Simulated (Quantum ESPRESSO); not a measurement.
# GeF2 (invented, fluorite type): band edges, effective masses and transport, part 3 of 6

How do electrons and holes move in GeF2 (invented, fluorite type)? Find the band edges, their curvature and the transport coefficients against doping.

Quantum ESPRESSO 7.5; DFT LDA, scalar-relativistic, plane waves, GBRV ultrasoft pseudopotentials.

So far, gap on the ground-state mesh (eV): step 2 (a first look on a coarse mesh) 3.12; step 3 (relaxing the structure) 3.67. The relaxed cell has a = 5.365 Å (conventional setting).

**4. Ground state**

The self-consistent density of the unstrained cell, on which its band runs build.

File scf.in:

```
&CONTROL
  calculation = 'scf'
  prefix      = 'x'
  outdir      = './tmp'
  pseudo_dir  = './pseudo'
  tprnfor     = .true.
  tstress     = .true.
/
&SYSTEM
  ibrav       = 0
  nat         = 3
  ntyp        = 2
  ecutwfc     = 45.0
  ecutrho     = 270.0
  occupations = 'fixed'
  nbnd        = 16
/
&ELECTRONS
  conv_thr         = 1.0d-12
  mixing_beta      = 0.7
  electron_maxstep = 100
/
ATOMIC_SPECIES
 Ge     72.6300  Ge.upf
 F      18.9984  F.upf
CELL_PARAMETERS angstrom
     0.000000000    2.682454657    2.682454657
     2.682454657    0.000000000    2.682454657
     2.682454657    2.682454657    0.000000000
ATOMIC_POSITIONS crystal
 Ge     0.000000000   0.000000000   0.000000000
 F      0.250000000   0.250000000   0.250000000
 F      0.750000000   0.750000000   0.750000000
K_POINTS automatic
 8 8 8 0 0 0
```

Command:

```
$ OMP_NUM_THREADS=1 mpirun -n 4 pw.x -nk 4 -in scf.in > scf.out
```

The log of the run:

```text
[banner, memory and clock lines left out]
Program PWSCF v.7.5

     Message from routine setup:
     using ibrav=0 with symmetry is DISCOURAGED, use correct ibrav instead

     G-vector sticks info

     bravais-lattice index     =            0
     lattice parameter (alat)  =       7.1688  a.u.
     unit-cell volume          =     260.5096 (a.u.)^3
     number of atoms/cell      =            3
     number of atomic types    =            2
     number of electrons       =        28.00
     number of Kohn-Sham states=           16
     kinetic-energy cutoff     =      45.0000  Ry
     charge density cutoff     =     270.0000  Ry
     scf convergence threshold =      1.0E-12
     mixing beta               =       0.7000
     number of iterations used =            8  plain     mixing
     Exchange-correlation=  SLA  PZ   NOGX NOGC
                           (   1   1   0   0   0   0   0)

     celldm(1)=   7.168797  celldm(2)=   0.000000  celldm(3)=   0.000000
     celldm(4)=   0.000000  celldm(5)=   0.000000  celldm(6)=   0.000000

     crystal axes: (cart. coord. in units of alat)
               a(1) = (   0.000000   0.707107   0.707107 )
               a(2) = (   0.707107   0.000000   0.707107 )
               a(3) = (   0.707107   0.707107   0.000000 )

     reciprocal axes: (cart. coord. in units 2 pi/alat)
               b(1) = ( -0.707107  0.707107  0.707107 )
               b(2) = (  0.707107 -0.707107  0.707107 )
               b(3) = (  0.707107  0.707107 -0.707107 )

     PseudoPot. # 1 for Ge read from file:
     ./pseudo/Ge.upf
     Pseudo is Ultrasoft + core correction, Zval = 14.0
     Using radial grid of  873 points,  6 beta functions with:
                l(1) =   0
                l(2) =   0
                l(3) =   1
                l(4) =   1
                l(5) =   2
                l(6) =   2
     Q(r) pseudized with  8 coefficients,  rinner =    1.400   1.400   1.400
                                                       1.400   1.400

     PseudoPot. # 2 for F  read from file:
     ./pseudo/F.upf
     Pseudo is Ultrasoft, Zval =  7.0
     Using radial grid of  799 points,  4 beta functions with:
                l(1) =   0
                l(2) =   0
                l(3) =   1
                l(4) =   1
     Q(r) pseudized with  8 coefficients,  rinner =    0.950   0.950   0.950

     atomic species   valence    mass     pseudopotential
     Ge               14.00    72.63000     Ge( 1.00)
     F                 7.00    18.99840     F ( 1.00)

     48 Sym. Ops., with inversion, found

   Cartesian axes

     site n.     atom                  positions (alat units)
         1        Ge     tau(   1) = (   0.0000000   0.0000000   0.0000000  )
         2        F      tau(   2) = (   0.3535534   0.3535534   0.3535534  )
         3        F      tau(   3) = (   1.0606602   1.0606602   1.0606602  )

     number of k points=    29
                       cart. coord. in units 2pi/alat
        k(    1) = (   0.0000000   0.0000000   0.0000000), wk =   0.0039062
        k(    2) = (   0.0883883   0.0883883  -0.0883883), wk =   0.0312500
        k(    3) = (   0.1767767   0.1767767  -0.1767767), wk =   0.0312500
        k(    4) = (   0.2651650   0.2651650  -0.2651650), wk =   0.0312500
        k(    5) = (  -0.3535534  -0.3535534   0.3535534), wk =   0.0156250
        k(    6) = (   0.1767767   0.0000000   0.0000000), wk =   0.0234375
        k(    7) = (   0.2651650   0.0883883  -0.0883883), wk =   0.0937500
        k(    8) = (   0.3535534   0.1767767  -0.1767767), wk =   0.0937500
        k(    9) = (  -0.2651650  -0.4419417   0.4419417), wk =   0.0937500
        k(   10) = (  -0.1767767  -0.3535534   0.3535534), wk =   0.0937500
        k(   11) = (  -0.0883883  -0.2651650   0.2651650), wk =   0.0937500
        k(   12) = (   0.0000000  -0.1767767   0.1767767), wk =   0.0468750
        k(   13) = (   0.3535534   0.0000000   0.0000000), wk =   0.0234375
        k(   14) = (   0.4419417   0.0883883  -0.0883883), wk =   0.0937500
        k(   15) = (  -0.1767767  -0.5303301   0.5303301), wk =   0.0937500
        k(   16) = (  -0.0883883  -0.4419417   0.4419417), wk =   0.0937500
[...]
k(   22) = (   0.3535534   0.1767767   0.0000000), wk =   0.0937500
        k(   23) = (  -0.2651650  -0.4419417   0.6187184), wk =   0.1875000
        k(   24) = (  -0.1767767  -0.3535534   0.5303301), wk =   0.0937500
        k(   25) = (  -0.1767767  -0.5303301   0.7071068), wk =   0.0937500
        k(   26) = (  -0.0883883  -0.4419417   0.6187184), wk =   0.1875000
        k(   27) = (   0.0000000  -0.3535534   0.5303301), wk =   0.0937500
        k(   28) = (  -0.7071068   0.1767767  -0.0000000), wk =   0.0468750
        k(   29) = (  -0.7071068   0.3535534   0.0000000), wk =   0.0234375

     Dense  grid:    19579 G-vectors     FFT dimensions: (  40,  40,  40)

     Smooth grid:    10777 G-vectors     FFT dimensions: (  32,  32,  32)

     Initial potential from superposition of free atoms

     starting charge      27.9993, renormalised to      28.0000
     Starting wfcs are   17 randomized atomic wfcs

     per-process dynamical memory:    22.3 Mb

     Self-consistent Calculation

     iteration #  1     ecut=    45.00 Ry     beta= 0.70
     Davidson diagonalization with overlap
     ethr =  1.00E-02,  avg # of iterations =  2.0

     total energy              =    -310.12470815 Ry
     estimated scf accuracy    <       0.35786199 Ry

     iteration #  2     ecut=    45.00 Ry     beta= 0.70
     Davidson diagonalization with overlap
     ethr =  1.28E-03,  avg # of iterations =  3.7

     total energy              =    -310.18753776 Ry
     estimated scf accuracy    <       0.57936609 Ry

     iteration #  3     ecut=    45.00 Ry     beta= 0.70
     Davidson diagonalization with overlap
     ethr =  1.28E-03,  avg # of iterations =  2.8

     total energy              =    -310.30259232 Ry
     estimated scf accuracy    <       0.00158282 Ry

     iteration #  4     ecut=    45.00 Ry     beta= 0.70
     Davidson diagonalization with overlap
     ethr =  5.65E-06,  avg # of iterations =  3.1

     total energy              =    -310.30304385 Ry
     estimated scf accuracy    <       0.00030593 Ry

     iteration #  5     ecut=    45.00 Ry     beta= 0.70
     Davidson diagonalization with overlap
     ethr =  1.09E-06,  avg # of iterations =  1.8

     total energy              =    -310.30302618 Ry
     estimated scf accuracy    <       0.00006314 Ry

     iteration #  6     ecut=    45.00 Ry     beta= 0.70
     Davidson diagonalization with overlap
     ethr =  2.25E-07,  avg # of iterations =  2.9

     total energy              =    -310.30304398 Ry
     estimated scf accuracy    <       0.00001799 Ry

     iteration #  7     ecut=    45.00 Ry     beta= 0.70
     Davidson diagonalization with overlap
     ethr =  6.42E-08,  avg # of iterations =  2.0

     total energy              =    -310.30304453 Ry
     estimated scf accuracy    <       0.00000170 Ry

     iteration #  8     ecut=    45.00 Ry     beta= 0.70
     Davidson diagonalization with overlap
     ethr =  6.06E-09,  avg # of iterations =  2.9

     total energy              =    -310.30304507 Ry
     estimated scf accuracy    <       0.00000020 Ry

     iteration #  9     ecut=    45.00 Ry     beta= 0.70
     Davidson diagonalization with overlap
     ethr =  7.09E-10,  avg # of iterations =  2.0

     total energy              =    -310.30304510 Ry
     estimated scf accuracy    <          7.7E-09 Ry

     iteration # 10     ecut=    45.00 Ry     beta= 0.70
     Davidson diagonalization with overlap
     ethr =  2.77E-11,  avg # of iterations =  3.2

     total energy              =    -310.30304510 Ry
     estimated scf accuracy    <          3.5E-11 Ry

     iteration # 11     ecut=    45.00 Ry     beta= 0.70
     Davidson diagonalization with overlap
     ethr =  1.25E-13,  avg # of iterations =  4.0

     total energy              =    -310.30304510 Ry
     estimated scf accuracy    <          2.0E-10 Ry

     iteration # 12     ecut=    45.00 Ry     beta= 0.70
     Davidson diagonalization with overlap
     ethr =  1.25E-13,  avg # of iterations =  3.1

     total energy              =    -310.30304510 Ry
     estimated scf accuracy    <          6.4E-12 Ry

     iteration # 13     ecut=    45.00 Ry     beta= 0.70
     Davidson diagonalization with overlap
     ethr =  1.00E-13,  avg # of iterations =  1.0

     total energy              =    -310.30304510 Ry
     estimated scf accuracy    <          2.3E-12 Ry

     iteration # 14     ecut=    45.00 Ry     beta= 0.70
     Davidson diagonalization with overlap
     ethr =  1.00E-13,  avg # of iterations =  1.0

     End of self-consistent calculation

          k = 0.0000 0.0000 0.0000 (  1363 PWs)   bands (ev):

   -18.0603 -18.0603 -18.0603 -18.0462 -18.0462 -17.1517 -15.8031   0.7206
     1.0925   1.0925   1.0925   2.2588   2.2588   2.2588  10.6544  10.6544

          k = 0.0884 0.0884-0.0884 (  1333 PWs)   bands (ev):

   -18.0742 -18.0590 -18.0590 -18.0461 -18.0461 -17.0896 -15.8250   0.0248
     1.0214   1.0872   1.0872   2.1848   2.1848   3.0610  10.3779  10.8307

          k = 0.1768 0.1768-0.1768 (  1332 PWs)   bands (ev):

   -18.1123 -18.0569 -18.0569 -18.0454 -18.0454 -16.9075 -15.9063  -0.9163
     0.8984   1.0891   1.0891   1.9953   1.9953   4.1906  10.0525  11.2701

          k = 0.2652 0.2652-0.2652 (  1329 PWs)   bands (ev):

   -18.1539 -18.0559 -18.0559 -18.0435 -18.0435 -16.6384 -16.0712  -1.5619
     0.7638   1.1237   1.1237   1.7782   1.7782   5.0042  10.0443  11.7327

          k =-0.3536-0.3536 0.3536 (  1350 PWs)   bands (ev):

   -18.1718 -18.0559 -18.0559 -18.0424 -18.0424 -16.3986 -16.2674  -1.7889
     0.7044   1.1573   1.1573   1.6703   1.6703   5.2943  10.1162  11.9321

          k = 0.1768 0.0000 0.0000 (  1323 PWs)   bands (ev):

   -18.0795 -18.0579 -18.0579 -18.0470 -18.0454 -17.0724 -15.8285  -0.1670
     0.8639   0.8639   1.3430   2.3553   2.3553   3.0158  10.1084  10.9814

          k = 0.2652 0.0884-0.0884 (  1334 PWs)   bands (ev):

   -18.1055 -18.0595 -18.0555 -18.0475 -18.0445 -16.9381 -15.8800  -0.9518
     0.6907   0.7031   1.5619   2.1514   2.3548   3.9159   9.7941  11.2968

          k = 0.3536 0.1768-0.1768 (  1327 PWs)   bands (ev):

   -18.1399 -18.0647 -18.0541 -18.0470 -18.0430 -16.7044 -16.0059  -1.6319
     0.5278   0.6654   1.6327   1.9208   2.2194   4.7955   9.8907  11.5741

          k =-0.2652-0.4419 0.4419 (  1329 PWs)   bands (ev):

[...]
k =-0.1768-0.3536 0.3536 (  1326 PWs)   bands (ev):

[...]
k =-0.0884-0.2652 0.2652 (  1338 PWs)   bands (ev):

[...]
k = 0.0000-0.1768 0.1768 (  1349 PWs)   bands (ev):

[...]
k = 0.3536 0.0000 0.0000 (  1331 PWs)   bands (ev):

[...]
k = 0.4419 0.0884-0.0884 (  1317 PWs)   bands (ev):

[...]
k =-0.1768-0.5303 0.5303 (  1318 PWs)   bands (ev):

[...]
k =-0.0884-0.4419 0.4419 (  1326 PWs)   bands (ev):

[...]
k = 0.0000-0.3536 0.3536 (  1320 PWs)   bands (ev):

[...]
k = 0.5303-0.0000 0.0000 (  1323 PWs)   bands (ev):

[...]
k =-0.0884-0.6187 0.6187 (  1324 PWs)   bands (ev):

[...]
k = 0.0000-0.5303 0.5303 (  1334 PWs)   bands (ev):

[...]
k =-0.7071 0.0000 0.0000 (  1338 PWs)   bands (ev):

[...]
k = 0.3536 0.1768 0.0000 (  1330 PWs)   bands (ev):

[...]
k =-0.2652-0.4419 0.6187 (  1328 PWs)   bands (ev):

[...]
k =-0.1768-0.3536 0.5303 (  1324 PWs)   bands (ev):

[...]
k =-0.1768-0.5303 0.7071 (  1330 PWs)   bands (ev):

[...]
k =-0.0884-0.4419 0.6187 (  1318 PWs)   bands (ev):

   -18.1532 -18.1003 -18.0493 -18.0463 -18.0433 -16.3855 -16.1602  -2.5788
    -0.3273   0.5969   1.6501   2.7076   2.8130   5.2191  10.2184  11.4583

          k = 0.0000-0.3536 0.5303 (  1330 PWs)   bands (ev):

   -18.1285 -18.1224 -18.0484 -18.0473 -18.0446 -16.3543 -16.2099  -2.4535
    -0.2541   0.9848   1.1831   2.5027   2.8291   5.2424  10.6604  11.0478

          k =-0.7071 0.1768-0.0000 (  1318 PWs)   bands (ev):

   -18.1784 -18.0726 -18.0508 -18.0443 -18.0424 -16.4779 -16.0502  -2.7442
    -0.3238   0.2037   2.2161   2.8000   2.9498   5.0964   9.5748  12.0824

          k =-0.7071 0.3536 0.0000 (  1316 PWs)   bands (ev):

   -18.1306 -18.1306 -18.0493 -18.0443 -18.0439 -16.2627 -16.2627  -2.6636
    -0.5072   1.1178   1.1178   2.8639   2.8845   5.2692  10.8373  10.8373

     highest occupied, lowest unoccupied level (ev):     5.2943    8.9620

!    total energy              =    -310.30304510 Ry
     estimated scf accuracy    <          5.2E-13 Ry

     The total energy is the sum of the following terms:
     one-electron contribution =    -164.88531552 Ry
     hartree contribution      =     104.54225558 Ry
     xc contribution           =     -75.46149902 Ry
     ewald contribution        =    -174.49848614 Ry

     convergence has been achieved in  14 iterations

     Forces acting on atoms (cartesian axes, Ry/au):

     atom    1 type  1   force =     0.00000000   -0.00000000    0.00000000
     atom    2 type  2   force =     0.00000000    0.00000000    0.00000000
     atom    3 type  2   force =     0.00000000   -0.00000000   -0.00000000

     Total force =     0.000000     Total SCF correction =     0.000000

     Computing stress (Cartesian axis) and pressure

          total   stress  (Ry/bohr**3)                   (kbar)     P=        7.99
   0.00005433   0.00000000   0.00000000            7.99        0.00        0.00
   0.00000000   0.00005433  -0.00000000            0.00        7.99       -0.00
  -0.00000000   0.00000000   0.00005433           -0.00        0.00        7.99

     XML data file, charge density, pseudopotentials, collected wavefunctions
```

Elapsed: 3.9 s, on 4 MPI ranks of Arm Neoverse V2, shared host; peak memory 0.07 GiB.

At this level the gap is 3.67 eV on the k-mesh of the self-consistent run, which can miss the band edges.

[end of part 3 of 6]

[Launcher and loader lines and one remark on files are left out of these logs.]

[Logs are printed without paths, hosts, clocks, repeated set-up lines and the standing remarks that a program may print on its own settings, such as how far it seeks lower states.]

[Hosts, paths, dates, database ids (printed as entryN), source tags and the programs' standing remarks are cut or masked in the printed files.]
